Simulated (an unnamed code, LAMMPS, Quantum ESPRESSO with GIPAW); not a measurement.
# Separating shift and quadrupolar coupling in 17O MQMAS of a model hydrous aluminosilicate glass

The model is a hydrous aluminosilicate glass of 36 atoms, Si5Al6H4O21, relaxed by DFT; shifts by GIPAW (PBE, against liquid water), field gradients by PAW. The triple-quantum MAS spectrum is simulated at 20 T (115.5 MHz, spin 5/2), sheared, with both axes in ppm so that δ_F1 = δ_iso − (10/17) δ_QIS and the centre of gravity δ_F2 = δ_iso + δ_QIS.

| ridge | atoms | δ_F1 (ppm) | δ_F2 (ppm) |
| --- | --- | --- | --- |
| 1 | 1 | 71.86 | 58.70 |
| 2 | 1 | 69.18 | 46.71 |
| 3 | 1 | 61.35 | 44.12 |
| 4 | 1 | 60.16 | 39.15 |
| 5 | 1 | 60.07 | 28.92 |
| 6 | 1 | 59.36 | 48.02 |
| 7 | 1 | 56.39 | 39.62 |
| 8 | 1 | 54.94 | 38.06 |
| 9 | 1 | 51.86 | 23.49 |
| 10 | 1 | 51.55 | 7.15 |
| 11 | 1 | 48.54 | 35.34 |
| 12 | 1 | 47.09 | 39.37 |
| 13 | 1 | 46.99 | 33.25 |
| 14 | 1 | 46.36 | 34.10 |
| 15 | 1 | 43.69 | 36.67 |
| 16 | 1 | 42.95 | -17.72 |
| 17 | 1 | 42.73 | 28.26 |
| 18 | 1 | 39.84 | 22.67 |
| 19 | 1 | 35.21 | 0.68 |
| 20 | 1 | 31.49 | 12.19 |
| 21 | 1 | 26.18 | 23.06 |

**Question.** Find δ_iso and P_Q for each ridge.

δ_iso = (17 δ_F1 + 10 δ_F2) / 27 and δ_QIS = (17/27)(δ_F2 − δ_F1) = −6000 (P_Q/ν0)² ppm, with P_Q = |C_Q| (1 + η²/3)^½.

| ridge | δ_iso (ppm) | P_Q (MHz) | surroundings in the model | mean bond (Å) | bridge angle (°) |
| --- | --- | --- | --- | --- | --- |
| 1 | 67.0 | 4.29 | bridging Al-O-Si | 1.743 | 129 |
| 2 | 60.9 | 5.61 | bridging Si-O-Si | 1.654 | 133 |
| 3 | 55.0 | 4.91 | O on 3 (AlAlSi) | 1.838 | - |
| 4 | 52.4 | 5.42 | bridging Si-O-Si | 1.642 | 128 |
| 5 | 48.5 | 6.60 | bridging Si-O-Si | 1.626 | 170 |
| 6 | 55.2 | 3.98 | bridging Al-O-Si | 1.678 | 120 |
| 7 | 50.2 | 4.85 | O on 3 (AlAlSi) | 1.810 | - |
| 8 | 48.7 | 4.86 | bridging Al-O-Si | 1.680 | 147 |
| 9 | 41.4 | 6.30 | bridging Al-OH-Si | 1.787 | 136 |
| 10 | 35.1 | 7.88 | bridging Al-OH-Si | 1.811 | 118 |
| 11 | 43.7 | 4.30 | bridging Al-O-Si | 1.658 | 140 |
| 12 | 44.2 | 3.29 | O on 3 (AlAlAl) | 1.824 | - |
| 13 | 41.9 | 4.39 | bridging Al-O-Si | 1.693 | 127 |
| 14 | 41.8 | 4.14 | bridging Al-O-Si | 1.649 | 145 |
| 15 | 41.1 | 3.14 | O on 3 (AlAlAl) | 1.819 | - |
| 16 | 20.5 | 9.22 | bridging Al-OH-Si | 1.800 | 120 |
| 17 | 37.4 | 4.50 | bridging Al-O-Si | 1.686 | 129 |
| 18 | 33.5 | 4.90 | bridging Al-O-Si | 1.665 | 153 |
| 19 | 22.4 | 6.95 | bridging Al-OH-Al | 1.843 | 124 |
| 20 | 24.3 | 5.20 | bridging Al-O-Si | 1.655 | 162 |
| 21 | 25.0 | 2.09 | bridging Al-O-Al | 1.701 | 131 |

The last columns come from the model and can't be read from the spectrum alone. Sites with P_Q over about 8 MHz are hard to excite and would be weak in a measured spectrum. The shares of structural units belong to this one small cell, cooled at 50 K/ps, and are not those of a real glass. The protons were placed by hand on the quenched network, so some sit on bridging oxygens, where a real glass might have hydrolysed the bridge. In tests on four oxide crystals this set-up gave field gradients 4 to 9 % above those of a second PAW code at oxygen, and 6 % below at Al in corundum. The k mesh (2×2×2, shifted) is coarse and was not converged for this cell. The reference line of 17O has a scatter of 5.0 ppm.

Measured cost of this study's runs, whether or not they are used above (PBE, Al6Si5H4O21, 36 atoms, k-mesh 2×2×2), on shared hosts:

| program | run | cutoff | hardware | wall time |
| --- | --- | --- | --- | --- |
| unnamed code | SCF and fields at the nuclei | 420 eV | 8 threads of Arm Neoverse V1 | 7.3 s |

Each time is that of one step. Some steps read the files of earlier runs, which need not all be listed here.

[Hosts, paths, dates, database ids (printed as entryN), source tags and the programs' standing remarks are cut or masked in the printed files.]

[Where a shifted k mesh is named, it is that of the shielding runs; field gradients and relaxations by the unnamed code can have run on the unshifted mesh.]

[This study's Quantum ESPRESSO runs used a patched development version (8.0dev).]
